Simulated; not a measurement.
# YSb (model cell, started as CsCl type): phonons and vibrational spectra, part 2 of 3

How does YSb (model cell, started as CsCl type) vibrate, and is this structure a minimum?

DFT PBE, scalar-relativistic, plane waves, PAW.

So far. Step 3 (Relaxing to small forces for the phonons): The forces vanish by symmetry and the pressure is 0.010 GPa, within the tolerances set. The cell now holds 27.48 Å³/atom. The relaxed cell has a = 3.802 Å (conventional setting).

The structure was built from a prototype and need not be the compound's stable phase.

### Step 4. Modes at Γ

The zone centre comes first: it holds the modes that light can see, as far as symmetry allows. No field response is asked, since the mesh shows no gap.

Contents of input.yaml:

```yaml
crystal:
  lattice:
    - [3.8018318259, 0.0, 0.0]
    - [0.0, 3.8018318259, 0.0]
    - [0.0, 0.0, 3.8018318259]
  atoms:
    - { symbol: "Y", position: [0.0, 0.0, 0.0] }
    - { symbol: Sb, position: [0.5, 0.5, 0.5] }
kpoints:
  mp_grid: { grid: [12, 12, 12] }
hamiltonian:
  xc: pbe
scf:
  occupations: { method: methfessel_paxton, width: 0.2 }
output:
  eigenvalues: true
phonons:
  method: dfpt
```

Started as:

```console
dft run input.yaml --threads 4 --pin off --max-ram 7168MiB --backend cpu --events-out ev --progress --plain --runs-dir out
```

Numbers of over 12 decimals in the logs are rounded to 6 here.

The log of the run:

```text
[...]
Crystal: 2 atoms, lattice volume = 54.951 Å³
Basis set: ecut = 420 eV, 1045 PW (Γ), exchange–correlation on 54×54×54 points (8 copies of the dense FFT grid, shifted against one another)
Bands: 17, of which v1, the nominal top of the filled ones, is band 13 counted from 1 (12 counted from 0)
Symmetry: 48 space group operations
k-points: 196 of 1728 (irreducible under 8 space group operations, time reversal used)
[...]
SCF iter   1: F=—  HF=-10334.828431 eV  |F-HF|=—  |Δ(HF+E_count)|=         —  Δρ=5.73e-3  dr2=3.92e-2  ethr=1.77e-3  ⟨swp⟩=5.1  Hψ=15684  notcnv=0
[...]
SCF iter   9: F=-10334.820017 eV  HF=-10334.820017 eV  |F-HF|=1.82e-12  |Δ(HF+E_count)|=  1.82e-11  S|Δr|=    0.00e0  Δρ=3.84e-8  dr2=5.08e-13  ethr=1.00e-12  ⟨swp⟩=5.5  Hψ=13408  notcnv=0
SCF 1 converged in 9 iterations: F = -10334.820017 eV  dr2 = 5.08e-13
[...]
DFPT response loops at Γ: preconditioner auto → Kerker (q_TF=auto, 2.408 Å⁻¹) (partly filled bands, converged f_vac=0.000); β = 1.00, the filter's whole step (`scf.mixing.beta` (0.50) is not read by the response loops under this deck's `scf.mixing.preconditioner`; to damp them name `kerker` or `kerker_dos`, under which they read `scf.mixing.beta`, and type it under 1.00, their step now; both keys bind the ground state too); Broyden in place of MSR1
SCF converged after 9 iterations
[...]
Free energy (F): -10334.820017 eV
[...]
Internal energy: -10334.821375 eV  (E = F + TS)
E sigma→0 (E₀):  -10334.820357 eV
Entropy (-TS):   0.001358 eV (0.679 meV/atom)
Fermi energy:    11.540290 eV
[...]
--- Band table (eV; the first three rows and the last of 196) ---
  k-point 0: bands = [... 9 lower, 0.9718, 10.8849, 10.8849, 11.8850, 11.8850, 11.8850, 14.5900, 14.5900]
  k-point 1: bands = [... 9 lower, 1.0404, 10.4089, 10.9236, 11.7874, 11.7874, 12.0149, 14.6020, 14.7286]
  k-point 2: bands = [... 9 lower, 1.2391, 9.4045, 11.0345, 11.5517, 11.5517, 12.4160, 14.6354, 15.0992]
  k-point 195: bands = [... 9 lower, 4.0945, 7.7583, 7.7583, 7.7583, 14.3159, 14.3159, 14.3159, 16.0506]
--- Phonons (Γ-DFPT): 2 representative perturbations + reference, on 196 of 1728 k-points (Σ response iterations 6) ---
  k mesh reduced under 8 symmetry operations, with k and −k counted as one. Each operation leaves every solved perturbation unchanged. A smaller set is not used because it would not reduce the number of displacements times k-points to solve
  ASR residual: 2.577e-5 → 0.000e0 eV/Å²; symmetrization residual: 2.829e-5 eV/Å²
  ASR residual per site (eV/Å²): 1.32e-5 2.58e-5
  Γ frequencies (cm⁻¹): 0.00 0.00 0.00 96.28 96.28 96.28
  non-analytic LO–TO correction: not included (Born effective charges unavailable; polar crystals: no LO–TO splitting at Γ)
```

Wall time 14 s (4 threads of Arm Neoverse V1, shared host); peak memory 0.82 GiB; 53 s of CPU time.

This step gave:

```
sum-rule residual before enforcement                    : 2.58e-5 eV/Å²
point group                                             : m-3m
highest optical mode at the zone centre (no LO-TO term) : 96.28 cm⁻¹
lowest optical zone-centre mode                         : 96.28 cm⁻¹
```

Patterns of degenerate modes are one choice out of their space. The modes at Γ (shares of kinetic energy by element, %):

```
mode  frequency (cm⁻¹)  symmetry  Y %  Sb %
   1               0.0  acoustic   42    58
   2               0.0  acoustic   42    58
   3               0.0  acoustic   42    58
   4              96.3       T1u   58    42
   5              96.3       T1u   58    42
   6              96.3       T1u   58    42
```

Displacements in mode 6 (96.3 cm⁻¹), the largest set to 1:
```
Y1   0.00  0.00  1.00
Sb2  0.00  0.00 -0.73
```

Before it was imposed, the acoustic sum rule was missed by 2.6e-5 eV/Å². Small misses are needed for a sound result but don't prove that mesh and cutoff are converged. The lowest optical mode is real, 96.3 cm⁻¹.

### Step 5. Response at finite wavevector

Stability and thermal properties need the whole zone. Linear response on a 4×4×4 q mesh gives force constants as far as a supercell of that size would.

Edit input.yaml of step 4 so:

```diff
@@ -18 +18,8 @@
   method: dfpt
+  qmesh: [4, 4, 4]
+  temperatures: { t_max: 1000, t_step: 50 }
+  qpath:
+    path:
+      - [[0.0, 0.0, 0.0], [0.0, 0.5, 0.0], [0.5, 0.5, 0.0], [0.0, 0.0, 0.0], [0.5, 0.5, 0.5], [0.0, 0.5, 0.0]]
+      - [[0.5, 0.5, 0.5], [0.5, 0.5, 0.0]]
+    npoints: 10
```

The log of the run:

```text
[...]
Crystal: 2 atoms, lattice volume = 54.951 Å³
Basis set: ecut = 420 eV, 1045 PW (Γ), exchange–correlation on 54×54×54 points (8 copies of the dense FFT grid, shifted against one another)
Bands: 17, of which v1, the nominal top of the filled ones, is band 13 counted from 1 (12 counted from 0)
Symmetry: 48 space group operations
k-points: 84 of 1728
[...]
SCF iter   1: F=—  HF=-10334.828415 eV  |F-HF|=—  |Δ(HF+E_count)|=         —  Δρ=5.73e-3  dr2=3.91e-2  ethr=1.77e-3  ⟨swp⟩=5.2  Hψ=6718  notcnv=0
[...]
SCF iter   9: F=-10334.820017 eV  HF=-10334.820017 eV  |F-HF|=0.00e0  |Δ(HF+E_count)|=  2.00e-11  S|Δr|=    0.00e0  Δρ=3.94e-8  dr2=5.35e-13  ethr=1.00e-12  ⟨swp⟩=5.4  Hψ=5708  notcnv=0
SCF 1 converged in 9 iterations: F = -10334.820017 eV  dr2 = 5.35e-13
[...]
SCF iter   5: F=-10334.820017 eV  HF=-10334.820017 eV  |F-HF|=5.46e-12  |Δ(HF+E_count)|=  1.82e-12  S|Δr|=    0.00e0  Δρ=1.17e-7  dr2=3.13e-12  ethr=1.00e-12  ⟨swp⟩=2.4  Hψ=3078  notcnv=0
SCF 2 converged in 5 iterations: F = -10334.820017 eV  dr2 = 3.13e-12
phonons: the bands overlap, so this run is a metal and interpolates without the dipole-dipole term. If the crystal is really an insulator or semiconductor, its LO-TO splitting is missing
NSCF: frozen V_eff on 84 k-points
[...]
DFPT response loops at q = (0, 0, 0) (fractional): preconditioner auto → Kerker (q_TF=auto, 2.408 Å⁻¹) (partly filled bands, converged f_vac=0.000); β = 1.00, the filter's whole step (`scf.mixing.beta` (0.50) is not read by the response loops under this deck's `scf.mixing.preconditioner`; to damp them name `kerker` or `kerker_dos`, under which they read `scf.mixing.beta`, and type it under 1.00, their step now; both keys bind the ground state too); Broyden in place of MSR1
[...]
SCF converged after 9 iterations
[...]
Free energy (F): -10334.820017 eV
[...]
Internal energy: -10334.821375 eV  (E = F + TS)
E sigma→0 (E₀):  -10334.820357 eV
Entropy (-TS):   0.001358 eV (0.679 meV/atom)
Fermi energy:    11.540290 eV
[...]
--- Band table (eV; the first three rows and the last of 84) ---
  k-point 0: bands = [... 9 lower, 0.9718, 10.8849, 10.8849, 11.8850, 11.8850, 11.8850, 14.5900, 14.5900]
  k-point 1: bands = [... 9 lower, 1.0404, 10.4089, 10.9236, 11.7874, 11.7874, 12.0149, 14.6020, 14.7286]
  k-point 2: bands = [... 9 lower, 1.2391, 9.4045, 11.0345, 11.5517, 11.5517, 12.4160, 14.6354, 15.0992]
  k-point 83: bands = [... 9 lower, 4.0945, 7.7583, 7.7583, 7.7583, 14.3159, 14.3159, 14.3159, 16.0506]
--- Phonons (Γ-DFPT): 2 representative perturbations + reference (Σ response iterations 6) ---
  ASR residual: 1.262e-5 → 0.000e0 eV/Å²; symmetrization residual: 2.291e-5 eV/Å²
  ASR residual per site (eV/Å²): 2.25e-6 1.26e-5
  Γ frequencies (cm⁻¹): 0.00 0.00 0.00 96.28 96.28 96.28
--- Phonons (arbitrary-q DFPT): 10 irreducible q on the 4×4×4 mesh ---
  q = [0.0000, 0.0000, 0.0000] (star 1, of the zone-centre solve; hermiticity 2.62e-5, symmetrization 5.22e-12): -0.00 -0.00 0.00 96.28 96.28 96.28
  q = [0.0000, 0.0000, 0.2500] (star 6, 4 solved perturbations in 1848 linear systems a pass and spin channel, the states on 588 of 1728 k-point pairs; hermiticity 2.91e-5, symmetrization 2.15e-12): -50.06 -50.06 79.77 80.21 80.21 113.45
[...]
q = [0.0000, 0.2500, -0.5000] (star 12, 6 solved perturbations on 588 of 1728 k-point pairs; hermiticity 6.19e-6, symmetrization 1.95e-13): -43.92 53.73 69.68 71.07 118.28 135.95
[...]
sum rule: each row above includes the acoustic sum rule's correction from the zone centre's row sums; it moved no ω² by more than (0.17 cm⁻¹)²
  mesh force constants: q→R imaginary residual 3.19e-18; ASR residual 1.262e-5 → 0.000e0 eV/Å²; symmetrization residual 1.332e-15 eV/Å²
  interpolated dispersion: 62 rows × 6 modes
  density of states and harmonic sums: on the 16×16×16 q-mesh, interpolated from the force constants of a 4×4×4 supercell (no non-analytic term)
  largest difference from the sums on the solved wave vectors: F 8.26e-3 eV, S 1.62e-5 and C_V 4.98e-6 eV/K
  zero-point energy: 0.028259 eV/cell   skipped modes (ω ≤ 0): 148, of them read as no rigid motion or as one in doubt: 145 (8.540e-1 modes/cell left out, lowest -80.13 cm⁻¹)   left out of the sums: 1.42e-1 of the cell's modes: C_V's classical limit lies that fraction below 3 k_B per atom; for a crystal, a wire or a layer, F and S can be off by more, and a phonons.interpolated_qmesh denser along its periods is the remedy for the sampling
```

Wall time 7.2 min (4 threads); peak memory 2.3 GiB; 28 min of CPU time.

This step gave:

```
sum-rule residual before enforcement                    : 1.26e-5 eV/Å²
lowest frequency on the path                            : -80.13 cm⁻¹
highest frequency on the path or at a solved wavevector : 141.7 cm⁻¹
lowest mode on the q mesh (acoustic modes at Γ apart)   : -80.13 cm⁻¹
```

Frequencies (cm⁻¹) solved at each irreducible wavevector; negative means imaginary. Frequencies by wavevector, by row:

```
q in reciprocal lattice units  star  mode 1  mode 2  mode 3  mode 4  mode 5  mode 6
                        0 0 0     1       0       0       0    96.3    96.3    96.3
                     0 0 0.25     6   -50.1   -50.1    79.8    80.2    80.2   113.5
                     0 0 -0.5     3   -72.9   -72.9    59.2    59.2   113.2   120.2
                  0 0.25 0.25    12     -51    56.6    76.3    79.1    92.3   127.8
                  0 0.25 -0.5    12   -43.9    53.7    69.7    71.1   118.3   135.9
                  0 -0.5 -0.5     3   -80.1   -45.4      59      59   141.3   141.3
               0.25 0.25 0.25     8      53      53    76.4   100.4   112.3   112.3
               0.25 0.25 -0.5    12    59.9    67.8    73.5      85   119.3   135.7
               0.25 -0.5 -0.5     6    73.1    77.7    77.7    85.3   132.7   132.7
               -0.5 -0.5 -0.5     1    93.5    93.5    93.5   114.4   114.4   114.4
```

Interpolated from a 4×4×4 q mesh. Phonon branches along the path, in cm⁻¹:

```
    point  branch 1  branch 2  branch 3  branch 4  branch 5  branch 6
        Γ         0         0         0        96        96        96
  halfway       -50       -50        80        80        80       114
        X       -73       -73        59        59       113       120
  halfway       -44        54        70        71       118       136
        M       -80       -45        59        59       141       141
  halfway       -51        57        76        79        92       128
        Γ         0         0         0        96        96        96
  halfway        53        53        76       100       112       112
        R        94        94        94       114       114       114
  halfway        60        68        74        85       119       136
        X       -73       -73        59        59       113       120
jump to R        94        94        94       114       114       114
  halfway        73        78        78        85       133       133
        M       -80       -45        59        59       141       141
```

The phonon branches as a text plot (rows in cm⁻¹):

```
    137 |           *********                      ***       ****
    128 |         ****   *   *             **     *   **   **
    119 |    *******      *   *          ** ****** **** ***
    109 |   *  ***             *     *******    **     *****
    100 |***  *            **   *****   *         *         *
     91 |*** *             ******* **       ********      **
     82 |   *             *  **      ***   **    ******    ***
     72 |    **    ***   * ***         *****      * *  *     **
     63 |      ***** ******** *                    *******     **
     54 |  *       *      *  *          *
     45 |                     **     **              **       *
     35 | *                    **      *
     26 |           *           *   ***
     17 |*                       * **
      8 |                          *
     -2 |                         *                            *
    -11 |*        *              *
    -20 | *              *                            *       *
    -29 |  *                    *
    -39 |           *** *      *                       *        *
    -48 |   *      *   *  *****
    -57 |    *    *      *                             *       *
    -66 |     *  *    *                                 *
    -75 |      ***     **                                *      *
         Γ      X      M          Γ            R        X|R     M
```

(Part 2 of 3 ends here.)

[Logs are printed without paths, hosts, clocks, repeated set-up lines and the standing remarks that a program may print on its own settings, such as how far it seeks lower states.]

[Hosts, paths, dates, database ids (printed as entryN), source tags and the programs' standing remarks are cut or masked in the printed files.]
